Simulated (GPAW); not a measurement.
# Ballistic transport through an Ir chain with CO on top of one atom, from relaxation to T(E)

How well does an Ir chain with CO on top of one atom conduct once its atoms have relaxed, and how much do cheaper levels lose?

Method: GPAW LCAO, PAW setups; relaxation of the junction within the symmetry of its start, lead ends held, in the first sound run; inputs show where later runs differ, in GPAW 26.7.0.

## (1) Set-up

The cell holds 19 atoms: 17 Ir, 1 C and 1 O. Its edges and angles: a = 9.000 Å, b = 9.000 Å, c = 39.100 Å, α = 90.0°, β = 90.0°, γ = 90.0°. Regions: left lead, 8 atoms (8 Ir); channel, 3 atoms (1 Ir, 1 C and 1 O); right lead, 8 atoms (8 Ir). Vacuum lies along a and b. The structure is stacked along c, and the current runs across the ab planes.

## (2) Relaxing the atoms

Transmission follows bond lengths closely, so the atoms between the held lead ends are relaxed first, within whatever symmetry the start has.

run.py reads:

```python
import json
from ase import Atoms
from ase.constraints import FixAtoms
from ase.optimize import BFGS
from gpaw import GPAW, FermiDirac

device = Atoms(
    ['Ir', 'Ir', 'Ir', 'Ir', 'Ir', 'Ir', 'Ir', 'Ir', 'Ir', 'C', 'O', 'Ir', 'Ir', 'Ir', 'Ir', 'Ir', 'Ir', 'Ir', 'Ir'],
    positions=[
        [4.50000, 4.50000, 1.15000],
        [4.50000, 4.50000, 3.45000],
        [4.50000, 4.50000, 5.75000],
        [4.50000, 4.50000, 8.05000],
        [4.50000, 4.50000, 10.35000],
        [4.50000, 4.50000, 12.65000],
        [4.50000, 4.50000, 14.95000],
        [4.50000, 4.50000, 17.25000],
        [4.50000, 4.50000, 19.55000],
        [6.15850, 4.50000, 19.55000],
        [7.31850, 4.50000, 19.55000],
        [4.50000, 4.50000, 21.85000],
        [4.50000, 4.50000, 24.15000],
        [4.50000, 4.50000, 26.45000],
        [4.50000, 4.50000, 28.75000],
        [4.50000, 4.50000, 31.05000],
        [4.50000, 4.50000, 33.35000],
        [4.50000, 4.50000, 35.65000],
        [4.50000, 4.50000, 37.95000]],
    cell=[[9.0, 0.0, 0.0], [0.0, 9.0, 0.0], [0.0, 0.0, 39.1]],
    pbc=True)

device.set_constraint(FixAtoms([0, 1, 2, 3, 4, 5, 6, 12, 13, 14, 15, 16, 17, 18]))
device.calc = GPAW(mode='lcao', basis='dzp', xc='PBE', h=0.18,
                   kpts={'size': (1, 1, 2), 'gamma': True},
                   symmetry={'tolerance': 1e-3, 'extra_ids': [1, 1, 1, 1, 1, 1, 1, 0, 0, 0, 0, 0, 1, 1, 1, 1, 1, 1, 1]},
                   occupations=FermiDirac(0.1), maxiter=250,
                   mixer=dict(beta=0.1, nmaxold=8, weight=100.0),
                   convergence=dict(density=0.0001), txt='relax.txt')
path = []
opt = BFGS(device, maxstep=0.15)
opt.attach(lambda: path.append((device.get_potential_energy(), device.positions.tolist(), device.get_forces().tolist())))
relaxed = bool(opt.run(fmax=0.05, steps=50))
json.dump(dict(relaxed=relaxed, path=path, positions=device.positions.tolist(), moments=device.get_magnetic_moments().tolist(),
               forces=device.get_forces(apply_constraint=False).tolist()), open('result.json', 'w'))
```

Run with:

```bash
$ OMP_NUM_THREADS=1 OPENBLAS_NUM_THREADS=1 python run.py
```

Log:

```text
Step          Energy          fmax
BFGS:    0      -96.358221        7.432558
BFGS:    1      -96.863576        6.777772
BFGS:    2      -96.756914        5.857747
BFGS:    3      -97.037775        1.474904
BFGS:    4      -97.052981        0.550680
BFGS:    5      -97.055276        0.168999
BFGS:    6      -97.056628        0.189380
BFGS:    7      -97.060319        0.943241
BFGS:    8      -97.066850        0.941253
BFGS:    9      -97.129384        0.522486
BFGS:   10      -97.272951        3.360719
BFGS:   11      -97.363238        5.726691
BFGS:   12      -97.425716        5.711631
BFGS:   13      -97.509740        3.957546
BFGS:   14      -97.606943        1.582989
BFGS:   15      -97.734843        1.280944
[...]
BFGS:   23      -98.147575        2.828039
BFGS:   24      -98.227360        2.749817
BFGS:   25      -98.292333        2.332141
BFGS:   26      -98.335062        1.825348
BFGS:   27      -98.359790        0.485160
BFGS:   28      -98.365497        0.072351
BFGS:   29      -98.366073        0.081203
BFGS:   30      -98.366236        0.044407
```

It took 74 min on 1 thread of Arm Neoverse V1, shared host; peak memory 1.9 GiB.

This run has no spin polarisation, although Ir can carry a moment.

Relaxation path (22 of 31):

| step | energy less that of the first step (eV) | largest force (eV/Å) |
| --- | --- | --- |
| 1 | 0.0000 | 7.4326 |
| 2 | -0.5087 | 6.7778 |
| 4 | -0.6834 | 1.4749 |
| 5 | -0.6987 | 0.5507 |
| 7 | -0.7026 | 0.1894 |
| 8 | -0.7072 | 0.9432 |
| 10 | -0.7779 | 0.5225 |
| 11 | -0.9266 | 3.3607 |
| 12 | -1.0187 | 5.7267 |
| 14 | -1.1575 | 3.9575 |
| 15 | -1.2556 | 1.5830 |
| 17 | -1.4678 | 2.3429 |
| 18 | -1.5108 | 1.3731 |
| 20 | -1.5299 | 0.6259 |
| 21 | -1.5484 | 1.1896 |
| 22 | -1.6106 | 2.2845 |
| 24 | -1.8053 | 2.8280 |
| 25 | -1.8849 | 2.7498 |
| 27 | -1.9885 | 1.8253 |
| 28 | -2.0104 | 0.4852 |
| 30 | -2.0186 | 0.0812 |
| 31 | -2.0189 | 0.0444 |

The atoms that moved most (Å):

```csv
atom,dx,dy,dz,length
Ir12,1.168,0.000,0.238,1.192
Ir8,1.168,0.000,-0.238,1.192
O11,0.928,0.000,0.000,0.928
C10,0.903,0.000,0.000,0.903
Ir9,0.775,0.000,0.000,0.775
```

The relaxation lowered the energy of the cell by 2.02 eV (energies extrapolated to zero smearing; the optimiser's log prints free energies). The largest force left on a free atom is 0.044 eV/Å.

## (3) GPAW, dzp

Localised orbitals split the wire into layers that couple to their neighbours alone, which is what the Green's function method needs; double zeta with polarisation is the usual level for numbers.

This step: GPAW LCAO, PAW setups; Landauer transmission from Green's functions with principal layers (ASE), zero bias (GPAW 26.7.0).

run.py reads:

```python
import json
import numpy as np
from ase import Atoms
from ase.transport.calculators import TransportCalculator
from gpaw import GPAW, FermiDirac
from gpaw.lcao.tools import get_lcao_hamiltonian
from scipy.linalg import eigh

# The junction with lead layers at both ends, along the third cell vector
device = Atoms(
    ['Ir', 'Ir', 'Ir', 'Ir', 'Ir', 'Ir', 'Ir', 'Ir', 'Ir', 'C', 'O', 'Ir', 'Ir', 'Ir', 'Ir', 'Ir', 'Ir', 'Ir', 'Ir'],
    positions=[
        [4.50000, 4.50000, 1.15000],
        [4.50000, 4.50000, 3.45000],
        [4.50000, 4.50000, 5.75000],
        [4.50000, 4.50000, 8.05000],
        [4.50000, 4.50000, 10.35000],
        [4.50000, 4.50000, 12.65000],
        [4.50000, 4.50000, 14.95000],
        [5.66759, 4.50000, 17.01164],
        [5.27534, 4.50000, 19.55000],
        [7.06186, 4.50000, 19.55000],
        [8.24693, 4.50000, 19.55000],
        [5.66759, 4.50000, 22.08836],
        [4.50000, 4.50000, 24.15000],
        [4.50000, 4.50000, 26.45000],
        [4.50000, 4.50000, 28.75000],
        [4.50000, 4.50000, 31.05000],
        [4.50000, 4.50000, 33.35000],
        [4.50000, 4.50000, 35.65000],
        [4.50000, 4.50000, 37.95000]],
    cell=[[9.0, 0.0, 0.0], [0.0, 9.0, 0.0], [0.0, 0.0, 39.1]],
    pbc=True)

# One principal layer of the lead: the first 5 atoms of the device
lead = Atoms(
    ['Ir', 'Ir', 'Ir', 'Ir', 'Ir'],
    positions=[
        [4.50000, 4.50000, 1.15000],
        [4.50000, 4.50000, 3.45000],
        [4.50000, 4.50000, 5.75000],
        [4.50000, 4.50000, 8.05000],
        [4.50000, 4.50000, 10.35000]],
    cell=[[9.0, 0.0, 0.0], [0.0, 9.0, 0.0], [0.0, 0.0, 11.5]],
    pbc=True)

settings = dict(mode='lcao', basis='dzp', xc='PBE', h=0.18,
                occupations=FermiDirac(0.1), maxiter=250,
                mixer=dict(beta=0.1, nmaxold=8, weight=100.0),
                convergence=dict(density=0.0001))
energies = np.arange(-2, 2 + 1e-9, 0.025)
eta = 0.0001
n1, n2 = 1, 1
# k and -k transmit alike, so half of the mesh across the current serves
mesh = [(i, j) for i in range(n1) for j in range(n2) if (i, j) <= (-i % n1, -j % n2)]
weights = np.array([1 if (i, j) == (-i % n1, -j % n2) else 2 for i, j in mesh]) / (n1 * n2)

# [... helper functions left out ...]
fermi_lead = ground_state(lead, (1, 1, 10), 'lead.txt')
fermi_device = ground_state(device, (1, 1, 2), 'device.txt')
# [... loop over the mesh left out, but for ...]
        # Shift the lead onto the potential of the device's first layer
        shift = ((H[:, 0, 0] - H0[:, 0, 0]) / S0[0, 0]).real.mean()
# [...]
kT = 8.617333e-5 * 300
bias = [0.1, 0.2, 0.5, 1.0, 1.5, 2.0]
# [... integrals and printing left out ...]
```

Log:

```text
basis functions: device 485, principal layer 135
Fermi level: lead -3.8819 eV, device -3.7763 eV; lead shifted by -0.0081 eV
largest coupling past the next layer 1.48e-06 eV, largest misfit of the first layer 0.085 eV
  E-E_F (eV)   T (one spin)  [channel counts left out]
    -2.000    1.7264e+00
    -1.975    1.7758e+00
    -1.950    1.8168e+00
    -1.925    1.8509e+00
    -1.900    1.8793e+00
    -1.875    1.9030e+00
    -1.850    1.9225e+00
    -1.825    1.9385e+00
    -1.800    1.9516e+00
    -1.775    1.9622e+00
    -1.750    1.9711e+00
    -1.725    1.9783e+00
    -1.700    1.9847e+00
    -1.675    1.9905e+00
    -1.650    1.9959e+00
    -1.625    2.0012e+00
[...]
1.825    3.4647e-01
     1.850    2.9756e-01
     1.875    2.4089e-01
     1.900    1.7061e-01
     1.925    5.8318e-02
     1.950    2.4488e-02
     1.975    1.4935e-02
     2.000    7.8061e-03
conductance at 300 K: 2.4027 G0 a cell; thermopower 11.53 uV/K
current from the zero-bias T(E) at 0.1 V: 18.472 uA
current from the zero-bias T(E) at 0.2 V: 36.135 uA
current from the zero-bias T(E) at 0.5 V: 87.246 uA
current from the zero-bias T(E) at 1.0 V: 181.56 uA
current from the zero-bias T(E) at 1.5 V: 266.06 uA
current from the zero-bias T(E) at 2.0 V: 332.27 uA
```

Wall time 5.5 min (1 thread); peak memory 2.2 GiB.

Numbers from this step:

* conductance: 2.403 G₀
* largest coupling past the next principal layer: 1.48e-6 eV
* largest misfit of the first principal layer: 0.08484 eV
* shift that aligns the lead: -0.008128 eV
* basis functions of the junction: 485
* basis functions of a principal layer: 135
* transmission at the Fermi level (one spin): 2.454

One spin. The transmission, zone mean by energy, zero at the Fermi level:

| energy (eV) | transmission, zone mean |
| --- | --- |
| -2.000 | 1.73 |
| -1.800 | 1.95 |
| -1.600 | 2.01 |
| -1.400 | 2.11 |
| -1.200 | 2.11 |
| -1.000 | 2.17 |
| -0.800 | 2.27 |
| -0.600 | 3.03 |
| -0.525 | 3.20 |
| -0.400 | 2.97 |
| -0.200 | 2.72 |
| 0.000 | 2.45 |
| 0.200 | 1.67 |
| 0.350 | 2.05 |
| 0.400 | 2.02 |
| 0.600 | 1.50 |
| 0.800 | 1.25 |
| 1.000 | 1.13 |
| 1.200 | 1.06 |
| 1.400 | 0.996 |
| 1.600 | 0.790 |
| 1.800 | 0.391 |
| 2.000 | 0.00781 |

Not self-consistent under bias; the bias window is split evenly. Current through one cell, from the zero-bias transmission against bias:

| bias (V) | current through one cell, from the zero-bias transmission (μA) |
| --- | --- |
| 0.100 | 18.5 |
| 0.200 | 36.1 |
| 0.500 | 87.2 |
| 1.000 | 182 |
| 1.500 | 266 |
| 2.000 | 332 |

Transmission of the three most open eigenchannels against energy, zero at the Fermi level:

| energy (eV) | channel 1 | channel 2 | channel 3 |
| --- | --- | --- | --- |
| -2.000 | 0.994 | 0.639 | 0.0886 |
| -1.900 | 0.995 | 0.766 | 0.118 |
| -1.800 | 0.981 | 0.837 | 0.132 |
| -1.700 | 0.958 | 0.880 | 0.142 |
| -1.600 | 0.930 | 0.903 | 0.156 |
| -1.500 | 0.908 | 0.880 | 0.200 |
| -1.400 | 0.882 | 0.754 | 0.368 |
| -1.300 | 0.613 | 0.588 | 0.489 |
| -1.200 | 0.851 | 0.632 | 0.439 |
| -1.100 | 0.989 | 0.638 | 0.380 |
| -1.000 | 0.902 | 0.596 | 0.390 |
| -0.900 | 0.892 | 0.471 | 0.395 |
| -0.800 | 0.931 | 0.510 | 0.450 |
| -0.700 | 0.977 | 0.677 | 0.608 |
| -0.600 | 0.997 | 0.854 | 0.807 |
| -0.500 | 0.997 | 0.995 | 0.748 |
| -0.400 | 0.994 | 0.907 | 0.539 |
| -0.300 | 0.977 | 0.905 | 0.586 |
| -0.200 | 0.976 | 0.901 | 0.626 |
| -0.100 | 0.983 | 0.884 | 0.606 |
| 0.000 | 0.991 | 0.850 | 0.496 |
| 0.100 | 0.965 | 0.353 | 0.144 |
| 0.200 | 0.998 | 0.580 | 0.0695 |
| 0.300 | 0.997 | 0.909 | 0.0619 |
| 0.400 | 0.996 | 0.966 | 0.0500 |
| 0.500 | 0.994 | 0.712 | 0.0391 |
| 0.600 | 0.994 | 0.477 | 0.0286 |
| 0.700 | 0.994 | 0.332 | 0.0181 |
| 0.800 | 0.995 | 0.247 | 0.00791 |
| 0.900 | 0.983 | 0.195 | 2.1e-4 |
| 1.000 | 0.963 | 0.162 | 1.6e-5 |
| 1.100 | 0.947 | 0.140 | 8.5e-5 |
| 1.200 | 0.932 | 0.125 | 7.1e-4 |
| 1.300 | 0.915 | 0.113 | 0.00259 |
| 1.400 | 0.885 | 0.103 | 0.00755 |
| 1.500 | 0.816 | 0.0943 | 0.0204 |
| 1.600 | 0.653 | 0.0848 | 0.0523 |
| 1.700 | 0.394 | 0.109 | 0.0724 |
| 1.800 | 0.197 | 0.142 | 0.0526 |
| 1.900 | 0.0908 | 0.0645 | 0.0153 |
| 2.000 | 0.00781 | 4.4e-7 | 4.8e-8 |

Couplings past the next layer reach 1.5e-6 eV, small enough to drop; the matrix elements of the cell's first layer differ from the bulk lead's by up to 0.085 eV. That layer keeps its own values in the calculation, and only beyond it is the lead taken as perfect. The Fermi levels of lead and junction count from different zeros of potential, one for each periodic cell; with both set to zero, the small remaining shift is what aligns them. Without spin-orbit coupling, which is large for these atoms, channel counts and T are those of the scalar-relativistic bands. By hand: G = 2.403 × 77.48 μS = 186 μS, a resistance of 5.37 kΩ; at 0.1 V a linear junction would pass 18.6 μA, and the integral over the bias window gives 18.5 μA.

## (4) GPAW, szp: basis = "szp(dzp)"

The second zeta is dropped, the polarisation orbitals stay.

run.py: that of step 3 with these lines changed.

```diff
@@ -46,3 +46,3 @@
 
-settings = dict(mode='lcao', basis='dzp', xc='PBE', h=0.18,
+settings = dict(mode='lcao', basis='szp(dzp)', xc='PBE', h=0.18,
                 occupations=FermiDirac(0.1), maxiter=250,
```

Log:

```text
basis functions: device 273, principal layer 75
Fermi level: lead -3.5974 eV, device -3.5167 eV; lead shifted by -0.0121 eV
largest coupling past the next layer 1.48e-06 eV, largest misfit of the first layer 0.095 eV
  E-E_F (eV)   T (one spin)  [channel counts left out]
    -2.000    1.8566e+00
    -1.975    1.8703e+00
    -1.950    1.8821e+00
    -1.925    1.8919e+00
    -1.900    1.9000e+00
    -1.875    1.9068e+00
    -1.850    1.9126e+00
    -1.825    1.9179e+00
    -1.800    1.9229e+00
    -1.775    1.9280e+00
    -1.750    1.9332e+00
    -1.725    1.9389e+00
    -1.700    1.9450e+00
    -1.675    1.9519e+00
    -1.650    1.9597e+00
    -1.625    1.9688e+00
[...]
1.825    4.1885e-01
     1.850    3.7334e-01
     1.875    3.1725e-01
     1.900    2.4705e-01
     1.925    1.5444e-01
     1.950    7.3745e-03
     1.975    2.8561e-03
     2.000    7.5797e-04
conductance at 300 K: 2.3631 G0 a cell; thermopower 11.11 uV/K
current from the zero-bias T(E) at 0.1 V: 18.165 uA
current from the zero-bias T(E) at 0.2 V: 35.523 uA
current from the zero-bias T(E) at 0.5 V: 85.488 uA
current from the zero-bias T(E) at 1.0 V: 176.24 uA
current from the zero-bias T(E) at 1.5 V: 255.75 uA
current from the zero-bias T(E) at 2.0 V: 320.51 uA
```

Run time: 3 min. Hardware: 1 thread; peak memory 2.1 GiB.

This step gave:

| Property | Result |
| --- | --- |
| conductance | 2.363 G₀ |
| largest misfit of the first principal layer | 0.09477 eV |
| shift that aligns the lead | -0.01205 eV |
| basis functions of the junction | 273 |
| basis functions of a principal layer | 75 |
| transmission at the Fermi level (one spin) | 2.417 |

One spin. The transmission, zone mean by energy, zero at the Fermi level:

| energy (eV) | transmission, zone mean |
| --- | --- |
| -2.000 | 1.86 |
| -1.800 | 1.92 |
| -1.600 | 1.98 |
| -1.400 | 2.17 |
| -1.375 | 2.17 |
| -1.200 | 2.09 |
| -1.000 | 2.20 |
| -0.800 | 2.19 |
| -0.600 | 2.76 |
| -0.500 | 2.95 |
| -0.400 | 2.80 |
| -0.200 | 2.63 |
| 0.000 | 2.42 |
| 0.200 | 1.65 |
| 0.350 | 2.05 |
| 0.400 | 1.99 |
| 0.600 | 1.46 |
| 0.800 | 1.22 |
| 1.000 | 1.08 |
| 1.200 | 0.981 |
| 1.400 | 0.804 |
| 1.600 | 0.575 |
| 1.800 | 0.456 |
| 2.000 | 7.6e-4 |

Not self-consistent under bias; the bias window is split evenly. The current through one cell, from the zero-bias transmission by bias:

```csv
bias (V),"current through one cell, from the zero-bias transmission (μA)"
0.100,18.2
0.200,35.5
0.500,85.5
1.000,176
1.500,256
2.000,321
```

Table of transmission of the three most open eigenchannels by energy, zero at the Fermi level:

```csv
energy (eV),channel 1,channel 2,channel 3
-2.000,0.996,0.760,0.0999
-1.900,0.984,0.805,0.110
-1.800,0.965,0.836,0.117
-1.700,0.947,0.858,0.128
-1.600,0.923,0.870,0.153
-1.500,0.877,0.868,0.238
-1.400,0.839,0.787,0.436
-1.300,0.643,0.627,0.498
-1.200,0.819,0.679,0.424
-1.100,0.996,0.685,0.347
-1.000,0.934,0.638,0.359
-0.900,0.936,0.474,0.357
-0.800,0.968,0.472,0.397
-0.700,0.992,0.611,0.536
-0.600,0.997,0.765,0.704
-0.500,0.996,0.985,0.633
-0.400,0.994,0.912,0.444
-0.300,0.977,0.883,0.526
-0.200,0.972,0.900,0.576
-0.100,0.981,0.884,0.572
0.000,0.989,0.871,0.458
0.100,0.946,0.355,0.167
0.200,0.998,0.574,0.0541
0.300,0.996,0.919,0.0521
0.400,0.993,0.950,0.0443
0.500,0.990,0.675,0.0348
0.600,0.989,0.447,0.0245
0.700,0.987,0.314,0.0147
0.800,0.988,0.236,2.5e-4
0.900,0.953,0.189,2.0e-5
1.000,0.923,0.160,1.3e-4
1.100,0.891,0.140,0.00108
1.200,0.849,0.127,0.00413
1.300,0.782,0.118,0.0130
1.400,0.653,0.112,0.0393
1.500,0.443,0.110,0.107
1.600,0.245,0.227,0.103
1.700,0.304,0.140,0.0970
1.800,0.282,0.0910,0.0826
1.900,0.146,0.0600,0.0408
2.000,7.6e-4,1.1e-6,2.8e-8
```

The conductance, 2.36 G₀, lies 1.7 % below that of the dzp run.

## (5) Minimal basis

The minimal basis is the cheapest rung: no second zeta and no polarisation.

run.py: that of step 4 with these lines changed.

```diff
@@ -46,3 +46,3 @@
 
-settings = dict(mode='lcao', basis='szp(dzp)', xc='PBE', h=0.18,
+settings = dict(mode='lcao', basis='sz(dzp)', xc='PBE', h=0.18,
                 occupations=FermiDirac(0.1), maxiter=250,
```

Log:

```text
basis functions: device 212, principal layer 60
Fermi level: lead -3.6007 eV, device -3.5220 eV; lead shifted by -0.0147 eV
largest coupling past the next layer 1.47e-06 eV, largest misfit of the first layer 0.059 eV
  E-E_F (eV)   T (one spin)  [channel counts left out]
    -2.000    1.8511e+00
    -1.975    1.8596e+00
    -1.950    1.8662e+00
[...]
1.975    2.5462e-02
     2.000    2.1110e-02
conductance at 300 K: 2.3431 G0 a cell; thermopower 11.26 uV/K
current from the zero-bias T(E) at 0.1 V: 18.003 uA
current from the zero-bias T(E) at 0.2 V: 35.161 uA
current from the zero-bias T(E) at 0.5 V: 84.23 uA
current from the zero-bias T(E) at 1.0 V: 173.58 uA
current from the zero-bias T(E) at 1.5 V: 253 uA
current from the zero-bias T(E) at 2.0 V: 318.86 uA
```

The job ended after 2.8 min (1 thread; peak memory 2 GiB).

Numbers from this step:

- conductance: 2.343 G₀
- largest coupling past the next principal layer: 1.47e-6 eV
- largest misfit of the first principal layer: 0.05948 eV
- shift that aligns the lead: -0.01469 eV
- basis functions of the junction: 212
- basis functions of a principal layer: 60
- transmission at the Fermi level (one spin): 2.401

The conductance, 2.34 G₀, lies 2.5 % below that of the dzp run.

## (6) LDA in the dzp basis: xc = "LDA"

Back in the dzp basis, the functional changes from PBE to LDA, to set the spread between functionals beside that between bases.

run.py: that of step 5 with these lines changed.

```diff
@@ -46,3 +46,3 @@
 
-settings = dict(mode='lcao', basis='sz(dzp)', xc='PBE', h=0.18,
+settings = dict(mode='lcao', basis='dzp', xc='LDA', h=0.18,
                 occupations=FermiDirac(0.1), maxiter=250,
```

Log:

```text
basis functions: device 485, principal layer 135
Fermi level: lead -4.1773 eV, device -4.0715 eV; lead shifted by -0.0073 eV
largest coupling past the next layer 1.53e-06 eV, largest misfit of the first layer 0.087 eV
  E-E_F (eV)   T (one spin)  [channel counts left out]
    -2.000    1.7192e+00
    -1.975    1.7739e+00
    -1.950    1.8181e+00
[...]
1.975    1.0674e-02
     2.000    4.9331e-03
conductance at 300 K: 2.4421 G0 a cell; thermopower 11.31 uV/K
current from the zero-bias T(E) at 0.1 V: 18.769 uA
current from the zero-bias T(E) at 0.2 V: 36.678 uA
current from the zero-bias T(E) at 0.5 V: 88.173 uA
current from the zero-bias T(E) at 1.0 V: 182.77 uA
current from the zero-bias T(E) at 1.5 V: 267.62 uA
current from the zero-bias T(E) at 2.0 V: 335.2 uA
```

It took 4.9 min on 1 thread; peak memory 2.2 GiB.

This step gave:

```
conductance                                    : 2.442 G₀
largest coupling past the next principal layer : 1.53e-6 eV
largest misfit of the first principal layer    : 0.08689 eV
shift that aligns the lead                     : -0.007323 eV
basis functions of the junction                : 485
basis functions of a principal layer           : 135
transmission at the Fermi level (one spin)     : 2.495
```

The conductance, 2.44 G₀, lies 1.6 % above that of the dzp run.

[end of part 1 of 2]

[Logs are printed without paths, hosts, clocks, repeated set-up lines and the standing remarks that a program may print on its own settings, such as how far it seeks lower states.]

[Hosts, paths, dates, database ids (printed as entryN), source tags and the programs' standing remarks are cut or masked in the printed files.]
